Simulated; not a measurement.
# Core levels in a random alloy: Al7Pt (Al on 88 % of the Pt sites, one arrangement)

Aim: core-level shifts of both metals in Al7Pt (Al on 88 % of the Pt sites, one arrangement), site by site. Spin–orbit coupling is left out of the bands throughout.

Method: DFT, LDA, plane-wave PAW, default files, scalar-relativistic.

**1. The structure**

Symmetry: Fmmm, No. 69, orthorhombic system. The conventional cell has a = 8.063 Å, b = 11.403 Å, c = 11.403 Å, α = 90.00°, β = 90.00°, γ = 90.00°. Al has 11 Al at 2.85 Å and 1 Pt at 2.85 Å nearest. Nearest to Al lie 10 Al at 2.85 Å and 2 Pt at 2.85 Å. Nearest to Al lie 11 Al at 2.85 Å and 1 Pt at 2.85 Å. Pt has 11 Al at 2.85 Å and 1 Pt at 2.85 Å nearest. It derives from Pt. How the cell was made: random alloy; site: Pt; solute: Al; fraction 0.875; sites picked by the rule 'random', which a small cell need not show; lattice typed at the start. Farther neighbours are not listed.

**2. Relaxing the atoms**

Atoms near a foreign or missing neighbour move off the ideal sites, so they are relaxed first.

Input file input.yaml:

```yaml
crystal:
  lattice:
    - [-4.0317277775, 4.0317277775, 4.0317277775]
    - [4.0317277775, -4.0317277775, 4.0317277775]
    - [4.0317277775, 4.0317277775, -4.0317277775]
  atoms:
    - { symbol: Al, position: [0.0, 0.25, 0.75] }
    - { symbol: Al, position: [0.0, 0.5, 0.5] }
    - { symbol: Al, position: [0.0, 0.75, 0.25] }
    - { symbol: Al, position: [0.25, 0.0, 0.75] }
    - { symbol: Al, position: [0.0, 0.0, 0.0] }
    - { symbol: Al, position: [0.25, 0.25, 0.5] }
    - { symbol: Al, position: [0.25, 0.5, 0.25] }
    - { symbol: Al, position: [0.5, 0.75, 0.75] }
    - { symbol: Al, position: [0.25, 0.75, 0.0] }
    - { symbol: Al, position: [0.5, 0.0, 0.5] }
    - { symbol: Pt, position: [0.5, 0.25, 0.25] }
    - { symbol: Al, position: [0.75, 0.5, 0.75] }
    - { symbol: Al, position: [0.5, 0.5, 0.0] }
    - { symbol: Al, position: [0.75, 0.75, 0.5] }
    - { symbol: Pt, position: [0.75, 0.0, 0.25] }
    - { symbol: Al, position: [0.75, 0.25, 0.0] }
kpoints:
  mp_grid: { grid: [4, 4, 4] }
scf:
  occupations: { method: fermi_dirac, width: 0.08 }
  n_extra_bands: 16
hamiltonian:
  xc: lda
  pseudopotentials: { kind: paw }
output:
  forces: true
relax:
  f_tol: 0.04
  max_steps: 35
  cell: {}
```

Run with:

```sh
$ dft run input.yaml --threads 4 --pin off --max-ram 14336MiB --backend cpu --events-out ev --progress --plain --runs-dir out
```

Numbers of over 12 decimals in the logs are rounded to 6 here.

Log:

```text
scf.n_extra_bands = 16 over 39 filled bands (N_el = 78.0): the run solves 55 bands
Engine: dft, aarch64-unknown-linux-gnu
Pseudopotentials: kind: paw
Pseudopotential: Al, paw, valence charge 3, recommended cutoff 420 eV (normal), Al.paw
Pseudopotential: Pt, paw, valence charge 18, recommended cutoff 420 eV (normal), Pt.paw
Functional definition: SPW92
  exchange = slater_x
  correlation = pw_c
Crystal: 16 atoms, lattice volume = 262.140 Å³
Basis set: ecut = 420 eV, 5089 PW (Γ)
Bands: 55, of which v1, the nominal top of the filled ones, is band 39 counted from 1 (38 counted from 0)
Symmetry: 8 space group operations
Space group: Fmmm (ITA 69), of the structure as read, at distance tolerance 6.4e-5 Å
k-points: 18 of 64
Non-local potential: Al, projectors of the file, l = 0: 2, l = 1: 2, l = 2: 1
Non-local potential: Pt, projectors of the file, l = 0: 3, l = 1: 2, l = 2: 2, l = 3: 1
PAW form: soft (Blöchl's): semilocal exchange-correlation on the pseudo side does not see the compensation charge
PAW frozen core: Al, regenerated for the run's functional, and the local potential with it (the file was generated under x = pbe(κ = 0.804, μ = 0.219515), c = pbe(β = 0.066725))
PAW frozen core: Pt, regenerated for the run's functional, and the local potential with it (the file was generated under x = pbe(κ = 0.804, μ = 0.219515), c = pbe(β = 0.066725))
PAW one-centre angular grid: Al, 110 points (default); XC on 64 Gauss nodes
PAW one-centre angular grid: Pt, 590 points (default); XC on 64 Gauss nodes
Initial density: superposition of atomic densities (neutral atoms: chi_scale 0, normalization atom), corrected by the library's trained network
Initial wavefunctions: pseudopotential atomic-orbital guess
Functional: x = slater, c = lda
SCF iter   1: F=—  HF=-31673.490239 eV  |F-HF|=—  |Δ(HF+E_count)|=         —  Δρ=4.18e-3  dr2=7.11e-2  ethr=1.77e-3  ⟨swp⟩=6.8  Hψ=4250  notcnv=0  defer=8
preconditioner: auto → Kerker (q_TF=auto, 2.229 Å⁻¹)  [metal: Δε(μ)=0.003 eV  Ē_g=6.681 eV  σ=0.080 eV  W_gap=0.01  n_scr=54 (ndim 8)  ℏωp=18.1 eV  f_vac=0.000  D(μ)=7.48/eV (n_scr^D=54)]
SCF iter   2: F=—  HF=-31673.481390 eV  |F-HF|=—  |Δ(HF+E_count)|=   8.85e-3  Δρ=2.50e-3  dr2=2.67e-2  ethr=9.12e-5  ⟨swp⟩=1.0  Hψ=1152  notcnv=0  defer=22
SCF iter   3: F=—  HF=-31673.474537 eV  |F-HF|=—  |Δ(HF+E_count)|=   6.85e-3  Δρ=3.79e-4  dr2=6.98e-4  ethr=3.43e-5  ⟨swp⟩=2.6  Hψ=1327  notcnv=0  defer=22
SCF iter   4: F=—  HF=-31673.474373 eV  |F-HF|=—  |Δ(HF+E_count)|=   1.65e-4  Δρ=1.21e-4  dr2=1.93e-5  ethr=8.95e-7  ⟨swp⟩=2.4  Hψ=1278  notcnv=0  defer=22
SCF iter   5: F=—  HF=-31673.474264 eV  |F-HF|=—  |Δ(HF+E_count)|=   1.08e-4  Δρ=1.67e-5  dr2=7.59e-7  ethr=2.47e-8  ⟨swp⟩=2.3  Hψ=1664  notcnv=0  defer=22
SCF iter   6: F=-31673.474264 eV  HF=-31673.474264 eV  |F-HF|=1.89e-8  |Δ(HF+E_count)|=   1.32e-7  Δρ=3.72e-6  dr2=4.20e-8  ethr=1.28e-10  ⟨swp⟩=4.0  Hψ=2744  notcnv=0
SCF 1 converged in 6 iterations: F = -31673.474264 eV  dr2 = 4.20e-8
  greatest PAW one-centre occupation: 1.000 electrons in one spin orbital (limit 2), on the Pt atom at site 14 (counted from 0), in its partial waves of l = 0
relax step   1: F+E_penalty+E_count = -31673.47426391 eV  Δ(F+E_penalty+E_count) = +0.000e0 eV  max|allowed force component| = 5.675e-1 eV/Å  Δτ_max = 0.0000 Å  P = -7.547 GPa  Ω = 262.140 Å³  (6 SCF iters, dr2 threshold 1.00e-7 eV, accepted)
Crystal: 16 atoms, lattice volume = 230.781 Å³
Basis set: ecut = 420 eV, 4497 PW (Γ)
Initial density: handed on by an earlier stage of this run
Initial wavefunctions: those handed on with the density
SCF iter   1: F=—  HF=-31674.487783 eV  |F-HF|=—  |Δ(HF+E_count)|=         —  Δρ=2.60e-2  dr2=2.97e0  ethr=3.10e-3  ⟨swp⟩=9.9  Hψ=4874  notcnv=0  defer=7
preconditioner: auto → Kerker (q_TF=auto, 2.277 Å⁻¹)  [metal: Δε(μ)=0.038 eV  Ē_g=7.318 eV  σ=0.080 eV  W_gap=0.12  n_scr=42 (ndim 8)  ℏωp=19.2 eV  f_vac=0.000  D(μ)=6.66/eV (n_scr^D=44)]
SCF iter   2: F=—  HF=-31674.088737 eV  |F-HF|=—  |Δ(HF+E_count)|=   3.99e-1  Δρ=1.19e-2  dr2=6.67e-1  ethr=3.10e-3  ⟨swp⟩=1.7  Hψ=1184  notcnv=0  defer=15
SCF iter   3: F=—  HF=-31673.974038 eV  |F-HF|=—  |Δ(HF+E_count)|=   1.15e-1  Δρ=2.08e-3  dr2=2.69e-2  ethr=8.55e-4  ⟨swp⟩=2.2  Hψ=1446  notcnv=0  defer=50
SCF iter   4: F=—  HF=-31673.969058 eV  |F-HF|=—  |Δ(HF+E_count)|=   4.98e-3  Δρ=3.72e-4  dr2=5.53e-4  ethr=3.44e-5  ⟨swp⟩=2.3  Hψ=1660  notcnv=0  defer=53
SCF iter   5: F=—  HF=-31673.968807 eV  |F-HF|=—  |Δ(HF+E_count)|=   2.50e-4  Δρ=5.91e-5  dr2=2.70e-5  ethr=7.09e-7  ⟨swp⟩=2.2  Hψ=1361  notcnv=0  defer=54
SCF iter   6: F=-31673.968801 eV  HF=-31673.968801 eV  |F-HF|=1.79e-7  |Δ(HF+E_count)|=   6.06e-6  Δρ=1.35e-5  dr2=3.51e-7  ethr=2.05e-9  ⟨swp⟩=4.1  Hψ=3081  notcnv=0
SCF 2 converged in 6 iterations: F = -31673.968801 eV  dr2 = 3.51e-7
relax step   2: F+E_penalty+E_count = -31673.96880122 eV  Δ(F+E_penalty+E_count) = -4.945e-1 eV  max|allowed force component| = 2.637e-1 eV/Å  Δτ_max = 0.1634 Å  P = +6.598 GPa  Ω = 230.781 Å³  energy of the carried Pulay correction = +1.441e-2 eV  (6 SCF iters, dr2 threshold 1.60e-6 eV, accepted)
Crystal: 16 atoms, lattice volume = 244.080 Å³
Basis set: ecut = 420 eV, 4789 PW (Γ)
iter 1 solved again at ethr=6.29e-4 eV; its pass at ethr=3.10e-3 eV (dr2=4.90e-1 eV) is discarded
SCF iter   1: F=—  HF=-31674.323685 eV  |F-HF|=—  |Δ(HF+E_count)|=         —  Δρ=9.16e-3  dr2=5.08e-1  ethr=6.29e-4  ⟨swp⟩=2.4  Hψ=4966  notcnv=0
preconditioner: auto → Kerker (q_TF=auto, 2.256 Å⁻¹)  [metal: Δε(μ)=0.015 eV  Ē_g=7.182 eV  σ=0.080 eV  W_gap=0.05  n_scr=46 (ndim 8)  ℏωp=18.7 eV  f_vac=0.000  D(μ)=5.67/eV (n_scr^D=42)]
SCF iter   2: F=—  HF=-31674.240008 eV  |F-HF|=—  |Δ(HF+E_count)|=   8.37e-2  Δρ=3.21e-3  dr2=1.94e-2  ethr=6.29e-4  ⟨swp⟩=2.1  Hψ=1573  notcnv=0
SCF iter   3: F=—  HF=-31674.236438 eV  |F-HF|=—  |Δ(HF+E_count)|=   3.57e-3  Δρ=1.51e-3  dr2=6.93e-3  ethr=2.49e-5  ⟨swp⟩=2.2  Hψ=1701  notcnv=0
SCF iter   4: F=—  HF=-31674.234405 eV  |F-HF|=—  |Δ(HF+E_count)|=   2.03e-3  Δρ=4.07e-4  dr2=5.84e-4  ethr=8.89e-6  ⟨swp⟩=2.1  Hψ=1558  notcnv=0
SCF iter   5: F=—  HF=-31674.234103 eV  |F-HF|=—  |Δ(HF+E_count)|=   3.02e-4  Δρ=5.57e-5  dr2=1.05e-5  ethr=7.48e-7  ⟨swp⟩=2.4  Hψ=1469  notcnv=0
SCF iter   6: F=-31674.234100 eV  HF=-31674.234100 eV  |F-HF|=2.71e-8  |Δ(HF+E_count)|=   3.34e-6  Δρ=4.71e-6  dr2=5.32e-8  ethr=2.05e-9  ⟨swp⟩=4.1  Hψ=3033  notcnv=0
SCF 3 converged in 6 iterations: F = -31674.234100 eV  dr2 = 5.32e-8
relax step   3: F+E_penalty+E_count = -31674.23409959 eV  Δ(F+E_penalty+E_count) = -2.653e-1 eV  max|allowed force component| = 1.180e-1 eV/Å  Δτ_max = 0.0272 Å  P = -0.857 GPa  Ω = 244.080 Å³  energy of the carried Pulay correction = +8.078e-3 eV  (6 SCF iters, dr2 threshold 1.60e-6 eV, accepted)
[...]
relax step   4: F+E_penalty+E_count = -31674.25227251 eV  Δ(F+E_penalty+E_count) = -1.817e-2 eV  max|allowed force component| = 8.380e-2 eV/Å  Δτ_max = 0.0262 Å  P = -0.067 GPa  Ω = 242.809 Å³  energy of the carried Pulay correction = +8.668e-3 eV  (6 SCF iters, dr2 threshold 1.60e-6 eV, accepted)
[...]
relax step   5: F+E_penalty+E_count = -31674.26140403 eV  Δ(F+E_penalty+E_count) = -9.132e-3 eV  max|allowed force component| = 3.458e-2 eV/Å  Δτ_max = 0.0288 Å  P = +0.080 GPa  Ω = 242.800 Å³  energy of the carried Pulay correction = +8.672e-3 eV  (6 SCF iters, dr2 threshold 9.53e-7 eV, accepted)
[...]
relax step   6: F+E_penalty+E_count = -31674.26269821 eV  Δ(F+E_penalty+E_count) = -1.294e-3 eV  max|allowed force component| = 1.235e-2 eV/Å  Δτ_max = 0.0177 Å  P = +0.015 GPa  Ω = 243.202 Å³  energy of the carried Pulay correction = +8.485e-3 eV  (6 SCF iters, dr2 threshold 3.25e-8 eV, accepted)
Initial wavefunctions: pseudopotential atomic-orbital guess (no wavefunctions were taken with the density)
iter 1 solved again at ethr=2.32e-7 eV; its pass at ethr=3.10e-3 eV (dr2=1.81e-4 eV) is discarded
SCF iter   1: F=—  HF=-31674.257755 eV  |F-HF|=—  |Δ(HF+E_count)|=         —  Δρ=7.35e-5  dr2=1.63e-6  ethr=2.32e-7  ⟨swp⟩=3.0  Hψ=6789  notcnv=0
preconditioner: auto → Kerker (q_TF=auto, 2.257 Å⁻¹)  [metal: Δε(μ)=0.042 eV  Ē_g=7.149 eV  σ=0.080 eV  W_gap=0.13  n_scr=46 (ndim 8)  ℏωp=18.7 eV  f_vac=0.000  D(μ)=5.11/eV (n_scr^D=34)]
SCF iter   2: F=—  HF=-31674.257641 eV  |F-HF|=—  |Δ(HF+E_count)|=   1.13e-4  Δρ=3.76e-5  dr2=3.86e-7  ethr=2.09e-9  ⟨swp⟩=1.7  Hψ=1255  notcnv=0
SCF iter   3: F=—  HF=-31674.257642 eV  |F-HF|=—  |Δ(HF+E_count)|=   7.41e-7  Δρ=3.03e-6  dr2=3.37e-9  ethr=4.95e-10  ⟨swp⟩=3.0  Hψ=1693  notcnv=0
SCF iter   4: F=—  HF=-31674.257642 eV  |F-HF|=—  |Δ(HF+E_count)|=   6.26e-9  Δρ=2.78e-7  dr2=1.80e-10  ethr=4.32e-12  ⟨swp⟩=3.0  Hψ=1696  notcnv=0
iter 5 did not close the SCF: its close was put off for the readings that it lacked (scf_convergence_deferred on its scf_iter line)
SCF iter   5: F=-31674.257642 eV  HF=-31674.257642 eV  |F-HF|=7.28e-12  |Δ(HF+E_count)|=  1.46e-11  Δρ=3.22e-8  dr2=5.37e-12  ethr=1.00e-12  ⟨swp⟩=1.0  Hψ=990  notcnv=0
SCF iter   6: F=-31674.257642 eV  HF=-31674.257642 eV  |F-HF|=0.00e0  |Δ(HF+E_count)|=  3.64e-12  Δρ=5.84e-9  dr2=9.35e-14  ethr=1.00e-12  ⟨swp⟩=2.0  Hψ=2496  notcnv=0
SCF 7 converged in 6 iterations: F = -31674.257642 eV  dr2 = 9.35e-14
relax step   7: F+E_penalty+E_count = -31674.25764193 eV  Δ(F+E_penalty+E_count) = +5.056e-3 eV  max|allowed force component| = 1.243e-2 eV/Å  Δτ_max = 0.0000 Å  P = -0.032 GPa  Ω = 243.202 Å³  stress off target by 4.10e-2 GPa  SCF on the basis re-selected at this cell (its energy is not comparable with the rows above)  (6 SCF iters)
basis re-selected at this cell: Δ(F+E_penalty+E_count) = +5.056e-3 eV, ΔP = -0.048 GPa vs the last step (what re-selecting the basis moved, of the pressure what is left beyond the Pulay correction that the steps carried, after the strain that the cell walked since its last selection, with what the two solves' SCF thresholds leave and, on support functions, any second-order correction that the steps lacked; it is no m [...]
SCF converged after 6 iterations
Free energy (F): -31674.257642 eV
Harris-Foulkes:  -31674.257642 eV  (|F-HF|=0.00e0)
Internal energy: -31674.144170 eV  (E = F + TS)
E sigma→0 (E₀):  -31674.200906 eV
Entropy (-TS):   -0.113472 eV (-7.092 meV/atom)
Fermi energy:    10.451048 eV
--- Per-component energies (eV) ---
  E_band       = -506.503775
  E_kinetic    = 1616.590500
  E_local      = -6584.126477  (includes V_loc(G=0)·N_el)
  E_nonlocal   = 564.562176
  E_hartree    = 2786.408663
  E_xc         = -1081.327222
  E_vxc        = -1028.317660  (∫ρ·V_xc dr)
  E_paw        = -24562.390080  (= ΣΔE_a)
  E_vpaw       = -648.029956  (= ΣTr[D̂ρ^β])
  E_aug_tail   = 0.000290  (compensation charges beyond the density's cutoff)
  E_ewald      = -4415.569791
  E_core_change = 1.707770  (= ΣΔE_core)
  E_smearing   = -0.113472  (= −TS)
  E_closure    = 0.000000  (closes the sum)
  Σ components = -31674.257642   (vs F -31674.257642, Δ=0.00e0)
--- Forces (eV/Å), atoms counted from 1 ---
  atom   1  Al    -0.00021422    -0.00281197    -0.00000000
  atom   2  Al     0.00402455     0.00402455    -0.00309931
  atom   3  Al    -0.00065229     0.00065229     0.00000000
  atom   4  Al     0.00021422     0.00281197     0.00000000
  atom   5  Al    -0.00067190    -0.00067190    -0.00000000
  atom   6  Al     0.00067190     0.00067190     0.00000000
  atom   7  Al     0.00065229    -0.00065229    -0.00000000
  atom   8  Al     0.00281197     0.00021422     0.00000000
  atom   9  Al    -0.00402455    -0.00402455     0.00309931
  atom  10  Al     0.00402455     0.00402455     0.00309931
  atom  11  Pt     0.01243351    -0.01243351    -0.00000000
  atom  12  Al    -0.00281197    -0.00021422    -0.00000000
  atom  13  Al    -0.00067190    -0.00067190    -0.00000000
  atom  14  Al     0.00067190     0.00067190     0.00000000
  atom  15  Pt    -0.01243351     0.01243351     0.00000000
  atom  16  Al    -0.00402455    -0.00402455    -0.00309931
  max |Σ_I F_I| component: 5.64e-18 eV/Å
--- Stress (GPa, compression-positive) ---
       -0.035717       0.005331      -0.000000
        0.005331      -0.035717       0.000000
       -0.000000       0.000000      -0.025501
  P = ⅓ Tr σ = -0.0323 GPa (-0.323 kbar)
--- Relaxed structure (6 steps of the walk, 6 accepted, 1 SCFs on fresh bases) ---
  F+E_penalty+E_count = -31674.25764193 eV   max|allowed force component| = 1.243e-2 eV/Å   (the final SCF, on the basis selected at the relaxed cell)
  cell:  # Å, volume = 243.2017 Å³
    - [-3.974667, 3.974667, 3.846675]
    - [3.974667, -3.974667, 3.846675]
    - [3.976677, 3.976677, -3.846675]
  atoms:
    - { symbol: Al, position: [0.000247264, 0.253335, 0.753582] }
    - { symbol: Al, position: [-0.018455, 0.481545, 0.490040] }
    - { symbol: Al, position: [0.00364396, 0.746356, 0.250000] }
    - { symbol: Al, position: [0.249753, -0.00333482, 0.746418] }
    - { symbol: Al, position: [-0.00174541, -0.00174541, -0.00349083] }
    - { symbol: Al, position: [0.251745, 0.251745, 0.503491] }
    - { symbol: Al, position: [0.246356, 0.503644, 0.250000] }
    - { symbol: Al, position: [0.496665, 0.749753, 0.746418] }
    - { symbol: Al, position: [0.268455, 0.768455, 0.00995999] }
    - { symbol: Al, position: [0.508495, 0.00849521, 0.490040] }
    - { symbol: Pt, position: [0.479138, 0.270862, 0.25] }
    - { symbol: Al, position: [0.753335, 0.500247, 0.753582] }
    - { symbol: Al, position: [0.498255, 0.498255, -0.00349083] }
    - { symbol: Al, position: [0.751745, 0.751745, 0.503491] }
    - { symbol: Pt, position: [0.770862, -0.020862, 0.25] }
    - { symbol: Al, position: [0.741505, 0.241505, 0.00995999] }
```

Wall time 18 s (4 threads of Arm Neoverse V2, shared host); peak memory 0.76 GiB.

Step by step:

| step | energy less that of the first step (eV) | largest force component (eV/Å) | pressure (GPa) | volume (Å³) |
| --- | --- | --- | --- | --- |
| 1 | 0.0000 | 0.5675 | -7.55 | 262.14 |
| 2 | -0.4945 | 0.2637 | 6.60 | 230.78 |
| 3 | -0.7598 | 0.1180 | -0.86 | 244.08 |
| 4 | -0.7780 | 0.0838 | -0.07 | 242.81 |
| 5 | -0.7871 | 0.0346 | 0.08 | 242.80 |
| 6 | -0.7884 | 0.0124 | 0.02 | 243.20 |
| 7* | -0.7834 | 0.0124 | -0.03 | 243.20 |

Relaxation steps marked * repeat the geometry before them on a plane-wave basis chosen anew for their cell, so energy and pressure can jump there.

The run keeps the 8 symmetry operations that it works with, so distortions that break them were not tested.

| conventional cell, symmetrised | before | after | change |
| --- | --- | --- | --- |
| a (Å) | 8.063 | 7.693 | -4.6 % |
| b (Å) | 11.403 | 11.242 | -1.4 % |
| c (Å) | 11.403 | 11.248 | -1.4 % |
| volume (Å³/atom) | 16.38 | 15.20 | -7.2 % |

The atoms that moved most (Å, as changes of fractional coordinates times the final cell):

| atom | dx | dy | dz | length |
| --- | --- | --- | --- | --- |
| Pt15 | -0.166 | 0.166 | 0.000 | 0.235 |
| Pt11 | 0.166 | -0.166 | 0.000 | 0.235 |
| Al2 | -0.040 | -0.040 | -0.104 | 0.118 |
| Al10 | -0.040 | -0.040 | 0.104 | 0.118 |
| Al9 | 0.040 | 0.040 | 0.104 | 0.118 |
| Al16 | 0.040 | 0.040 | -0.104 | 0.118 |
| Al3 | -0.029 | 0.029 | 0.000 | 0.041 |
| Al7 | 0.029 | -0.029 | 0.000 | 0.041 |

The relaxed structure:

```cif
data_structure
_symmetry_space_group_name_H-M 'P 1'
_symmetry_Int_Tables_number 1
_cell_length_a 6.8112
_cell_length_b 6.8112
_cell_length_c 6.8136
_cell_angle_alpha 108.593
_cell_angle_beta 108.593
_cell_angle_gamma 111.229
_cell_volume 243.20
loop_
_atom_site_label
_atom_site_type_symbol
_atom_site_fract_x
_atom_site_fract_y
_atom_site_fract_z
_atom_site_occupancy
Al1 Al 0.00025 0.25333 0.75358 1
Al2 Al 0.98154 0.48154 0.49004 1
Al3 Al 0.00364 0.74636 0.25000 1
Al4 Al 0.24975 0.99667 0.74642 1
Al5 Al 0.99825 0.99825 0.99651 1
Al6 Al 0.25175 0.25175 0.50349 1
Al7 Al 0.24636 0.50364 0.25000 1
Al8 Al 0.49667 0.74975 0.74642 1
Al9 Al 0.26846 0.76846 0.00996 1
Al10 Al 0.50850 0.00850 0.49004 1
Pt11 Pt 0.47914 0.27086 0.25000 1
Al12 Al 0.75333 0.50025 0.75358 1
Al13 Al 0.49825 0.49825 0.99651 1
Al14 Al 0.75175 0.75175 0.50349 1
Pt15 Pt 0.77086 0.97914 0.25000 1
Al16 Al 0.74150 0.24150 0.00996 1
```

This step gave:

- free energy: -31674.2576 eV
- energy at zero smearing: -31674.2009 eV
- smearing term TS: 0.1135 eV
- Fermi energy: 10.45 eV
- symmetry operations: 8
- pressure: -0.03231 GPa

The relaxation ends with a largest force component of 0.012 eV/Å and a pressure of -0.03 GPa.

(Continued in part 2 of 3.)

[Logs are printed without paths, hosts, clocks, repeated set-up lines and the standing remarks that a program may print on its own settings, such as how far it seeks lower states.]

[Hosts, paths, dates, database ids (printed as entryN), source tags and the programs' standing remarks are cut or masked in the printed files.]

[Maps of the electrostatic potential energy from the program leave out the sawtooth potential of an applied field or a dipole correction, so their vacuum need not be flat; work functions include it.]
